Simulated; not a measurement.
# Photoemission of Ge(111) with CH3, part 3 of 4

Wanted: the XPS lines and the band structure of Ge(111) with CH3.

DFT, PBE, plane-wave PAW, default files, scalar-relativistic.

So far, gap on the k-mesh (eV): step 2 (relaxing the atoms) 0.563.

## Step 3: Bands by layer (continued)

Sums over each group's atoms; a table of it gives point samples, which can step over narrow peaks. Table of DOS of the group by E, zero at the valence-band maximum; 7 of 19 lines; values in states/eV:

```
E (eV)  other layers: Ge 4p  adsorbate: C 2p  layer 2: Ge 4p  middle: Ge 4p  layer 3: Ge 4p  other layers: Ge 4s  layer 1: Ge 4p
   -26                    0                0               0              0               0                    0               0
   -24              0.00164           3.6e-4          8.1e-4         7.0e-4          8.6e-4               3.0e-4         0.00150
   -22                    0                0               0              0               0                    0               0
   -20                    0                0               0              0               0                    0               0
   -18                    0                0               0              0               0                    0               0
   -16                    0                0               0              0               0                    0               0
   -14               1.3e-4          0.00213          0.0253        0.00115         0.00382               9.0e-5          0.0726
   -12                0.167           0.0133          0.0585         0.0842          0.0937                0.979          0.0663
   -10                0.878            0.230           0.444          0.450           0.397                 2.67           0.580
    -8                0.247            0.126           0.227          0.198          0.0777                0.503          0.0469
    -6                0.441             11.0           0.289          0.197           0.370                0.536           0.617
    -4                 8.43             2.08            1.78           1.31            1.20                0.313            2.19
    -2                 5.79            0.604            3.77           3.20            3.34                0.285            2.67
     0                0.272           9.2e-4           0.137          0.236           0.221                    0           0.221
     2                 3.60            0.252            1.92           1.92            1.93                 1.44            1.88
     4                 4.32            0.618            2.54           2.02            1.97                 1.14            2.02
```

Simulated valence spectra by photon energy, shown to 13 eV, since a deeper line would dwarf them at some energies; the 100 % can be that line's tail at the edge; this run's widths, added to any smearing of the DOS itself: Gaussian 0.45 eV, Lorentzian 0.2 eV plus 0.05 an eV of depth. The intensity by binding energy, zero at the valence-band maximum; values in % of the maximum within 13 eV:

```
binding energy (eV)  21.2 eV  150 eV  1486.7 eV  8047.8 eV
               -1.0    0.603    2.52       4.25       1.26
               -0.5    0.863    2.87       5.89       1.83
                0.0     1.79    3.82       12.9       4.07
                0.5     3.53    5.60       25.6       8.16
                1.0     6.92    9.92       44.4       14.7
                1.5     12.7    17.7       73.3       25.9
                2.0     16.7    21.3       99.1       38.4
                2.5     18.5    23.6       97.1       39.5
                3.0     22.9    28.8       94.1       38.2
                3.5     27.0    33.5       77.0       31.7
                4.0     27.3    34.1       71.3       35.3
                4.5     13.1    17.5       34.4       20.1
                5.0     17.0    21.1       28.9       21.5
                5.5     52.0    54.4       38.9       31.1
                6.0     99.3    99.3       51.9       42.3
                6.5     77.8    80.8       63.1       54.9
                7.0     47.1    53.9       77.1       71.2
                7.5     22.2    33.1       84.7       79.8
                8.0     11.5    23.2       67.4       63.1
                8.5     7.49    20.0       59.4       55.4
                9.0     5.58    19.3       64.4       62.5
                9.5     5.06    21.7       81.1       80.6
               10.0     4.91    24.8       97.5       98.9
               10.5     4.09    25.0       93.7       95.8
               11.0     2.61    23.4       73.5       73.7
               11.5        -    23.3       56.8       54.9
               12.0        -    26.8       41.2       35.1
               12.5        -    42.4       33.8       20.3
```

Maxima picked by a test of local sharpness, so broad peaks and shoulders can be missing; peaks within 0.45 eV of a curve's cut are left out. Valence peaks, by row:

```
photon energy (eV)  binding energy (eV)  height (% of the maximum within 13 eV)  main shell  its share (%)
              21.2                6.011                                     100        C 2p          64.68
              21.2                3.761                                   31.73        C 2p          67.69
               150                24.46                                    1958       Ge 3d          99.96
               150                13.51                                   160.1        C 2s          88.21
               150                6.011                                     100        C 2p          76.12
               150                3.761                                   39.26        C 2p          64.39
               150                2.961                                    28.9        C 2p          50.35
              1487                24.46                                    2381       Ge 3d          99.96
              1487                13.51                                   64.04        C 2s          57.79
              1487                10.11                                      98       Ge 4s          78.98
              1487                7.411                                    85.4       Ge 4s          69.97
              1487                3.761                                   78.78       Ge 4p          78.17
              1487                2.061                                     100       Ge 4p           86.1
              8048                24.46                                   110.7       Ge 3d          99.31
              8048                13.46                                   19.76       Ge 4s          64.89
              8048                10.16                                     100       Ge 4s          95.63
              8048                7.411                                   80.52       Ge 4s          91.84
              8048                3.911                                      36       Ge 4p           50.4
              8048                2.761                                   40.08       Ge 4p          63.84
```

From the valence-band maximum. Planar mean, electrostatic potential against z:

```
z (Å)  planar mean, electrostatic potential (eV)
    0                                       3.91
    1                                       4.20
    2                                       4.30
    3                                       4.30
    4                                       4.30
    5                                       4.29
    6                                       4.16
    7                                       1.92
    8                                      -2.61
    9                                      -9.50
   10                                      -1.74
   11                                      0.324
   12                                      -8.66
   13                                      -4.91
   14                                       1.96
   15                                      -6.32
   16                                      -7.57
   17                                       1.40
   18                                      -4.64
   19                                       2.28
   20                                       3.52
   21                                       3.56
   22                                       3.57
   23                                       3.57
   24                                       3.58
   25                                       3.86
```

The intensity has structure finer than the step of the table below, so its rows give means over 2 eV, whole bins alone (the curve runs from -26.5 to 1.46 eV). Peaks (eV: height): C K -6.0: 99.7, -3.7: 31.2; C K, E along x -6.1: 139; C K, E along y -6.1: 139; C K, E along z -3.7: 85.1; Ge K-beta valence -2.5: 100.0.

Shapes are the site's partial DOS without matrix elements, which overweights lines from ligand s bands. Intensity against emission energy less the core level's binding energy, zero at the valence-band maximum; means over each step; 7 of 9 lines; values in % of the unpolarised maximum:

```
emission energy less the core level's binding energy (eV)     C K  C K, E along x  C K, E along y  C K, E along z  Ge K-beta valence  Ge K-beta valence, E along x  Ge K-beta valence, E along y
                                                      -24   0.123          0.0894          0.0894           0.190              0.843                         0.849                         0.849
                                                      -22  0.0731          0.0717          0.0717          0.0757              0.886                         0.883                         0.883
                                                      -20  0.0856          0.0889          0.0889          0.0788               1.09                          1.08                          1.08
                                                      -18   0.117           0.121           0.121           0.107               1.52                          1.48                          1.48
                                                      -16   0.177           0.181           0.181           0.169               2.42                          2.28                          2.28
                                                      -14   0.367           0.347           0.347           0.406               4.75                          4.31                          4.31
                                                      -12    1.05           0.556           0.556            2.05               10.2                          10.2                          10.2
                                                      -10    3.60            1.52            1.52            7.75               18.5                          19.6                          19.6
                                                       -8    16.9            18.3            18.3            14.1               25.7                          26.2                          26.2
                                                       -6    70.3            96.2            96.2            18.5               34.4                          32.9                          32.9
                                                       -4    22.8            6.98            6.98            54.6               71.8                          68.6                          68.6
                                                       -2    10.8            2.05            2.05            28.2               90.5                          91.9                          91.9
                                                        0   0.979           0.538           0.538            1.86               37.1                          41.0                          41.0
```

Broadened DOS, unweighted empty DOS against E, zero at the valence-band maximum; read off at these points:

```
E (eV)  broadened DOS, unweighted empty DOS (states/eV/cell)
 -0.94                                                     0
 -0.74                                                     0
 -0.54                                                     0
 -0.44                                                3.4e-5
 -0.24                                                9.9e-4
 -0.04                                                0.0141
  0.16                                                 0.101
  0.26                                                 0.212
  0.46                                                 0.637
  0.66                                                  1.47
  0.86                                                  3.30
  0.96                                                  4.70
  1.16                                                  7.41
  1.36                                                  8.55
  1.56                                                  10.2
  1.66                                                  11.9
  1.86                                                  15.8
  2.06                                                  18.0
  2.16                                                  18.1
  2.26                                                  17.7
  2.36                                                  16.9
  2.56                                                  14.5
  2.76                                                  14.5
  2.96                                                  17.7
  3.06                                                  18.9
  3.26                                                  19.9
  3.46                                                  21.6
  3.66                                                  24.0
  3.76                                                  24.7
  3.96                                                  25.0
  4.16                                                  25.8
```

The spectra weight each projected shell by its atomic cross section (Dirac–Hartree–Slater) and angular factor, for linear light with the analyser at 0° from the polarisation. Broadening, on top of any smearing of the DOS itself: a Gaussian of 0.45 eV and a Lorentzian of 0.2 eV plus 0.05 times the binding energy (full widths), Fermi edge at 300 K. Each atom is damped by exp[−depth/(λ cos θ)], θ = 75° from the normal, λ from the universal curve. Curves are cut 10 eV under the photon energy, above any shell that the free atom's threshold puts out of reach, or at the lower edge of the window: 11.2 eV at 21.2 eV, 26.6 eV at 150 eV, 26.6 eV at 1486.7 eV and 26.6 eV at 8047.8 eV. Dipole terms alone, which is rough above 3 keV; no background, satellites or final-state effects.

Share of each shell in the spectrum's area (%), by photon energy:

```
shell  21.2 eV  150 eV  1486.7 eV  8047.8 eV
 C 2s      0.4     5.1        1.1        1.2
 C 2p     59.9     3.6        0.0        0.0
 H 1s     25.9     0.7        0.0        0.0
Ge 4s      0.0     1.0        6.6       57.7
Ge 4p     13.8     0.6        5.6       12.5
Ge 3d      0.0    89.0       86.7       28.6
```

Regions along c: top from 15.6 to 22.4 Å, middle from 9.9 to 15.5 Å, bottom from 3.0 to 9.7 Å.

States with weight above 0.08 nearest the zero at K of the zone, within the window kept, -7.7 to 4.7 eV (levels that the program groups as degenerate share a row):

```
E (eV)  weight, total  weight, top  weight, middle  weight, bottom
 -3.96           1.00         0.02            0.16            0.77
 -3.81           1.00         0.43            0.50            0.03
 -3.68           1.00         0.27            0.24            0.46
 -3.15           1.00         0.35            0.46            0.17
 -2.41           1.00         0.07            0.63            0.28
 -2.37           1.00         0.26            0.66            0.07
  2.35           1.00         0.12            0.55            0.29
  2.37           1.00         0.19            0.61            0.19
  2.46           1.00         0.15            0.68            0.16
  4.21           1.00         0.26            0.36            0.34
```

States with weight above 0.08 nearest the zero at Γ of the zone, within the window kept, -7.7 to 4.7 eV (levels that the program groups as degenerate share a row):

```
E (eV)  weight, total  weight, top  weight, middle  weight, bottom
 -1.47           1.00         0.24            0.50            0.25
 -0.97           1.00         0.07            0.70            0.20
 -0.97           1.00         0.07            0.70            0.20
 -0.51           1.00         0.23            0.31            0.41
 -0.51           1.00         0.23            0.31            0.41
  0.00           1.00         0.19            0.55            0.23
  0.00           1.00         0.19            0.55            0.23
  0.56           1.00         0.13            0.67            0.18
  0.77           1.00         0.08            0.38            0.51
  0.90           1.00         0.35            0.45            0.16
```

States with weight above 0.08 nearest the zero at M of the zone, within the window kept, -7.7 to 4.7 eV (levels that the program groups as degenerate share a row):

```
E (eV)  weight, total  weight, top  weight, middle  weight, bottom
 -3.14           1.00         0.14            0.70            0.16
 -2.59           1.00         0.07            0.69            0.21
 -2.08           1.00         0.20            0.58            0.21
 -2.04           1.00         0.23            0.30            0.42
 -1.44           1.00         0.19            0.56            0.21
  1.05           1.00         0.19            0.41            0.35
  1.19           1.00         0.08            0.82            0.08
  1.57           1.00         0.24            0.31            0.39
  1.76           1.00         0.18            0.59            0.22
  3.43           1.00         0.34            0.47            0.18
```

The largest force component on a free atom is 0.008 eV/Å, so the atoms are at rest for these settings too.

Measured cost: 7.3 min on 8 threads of Arm Neoverse V2, shared host (SCF, states at listed k-points and DOS, PBE, Ge6H4C, 44 atoms, k-mesh 3×3×1, cutoff 420 eV).

[end of part 3 of 4]

[Logs are printed without paths, hosts, clocks, repeated set-up lines and the standing remarks that a program may print on its own settings, such as how far it seeks lower states.]

[Hosts, paths, dates, database ids (printed as entryN), source tags and the programs' standing remarks are cut or masked in the printed files.]

[Maps of the electrostatic potential energy from the program leave out the sawtooth potential of an applied field or a dipole correction, so their vacuum need not be flat; work functions include it.]
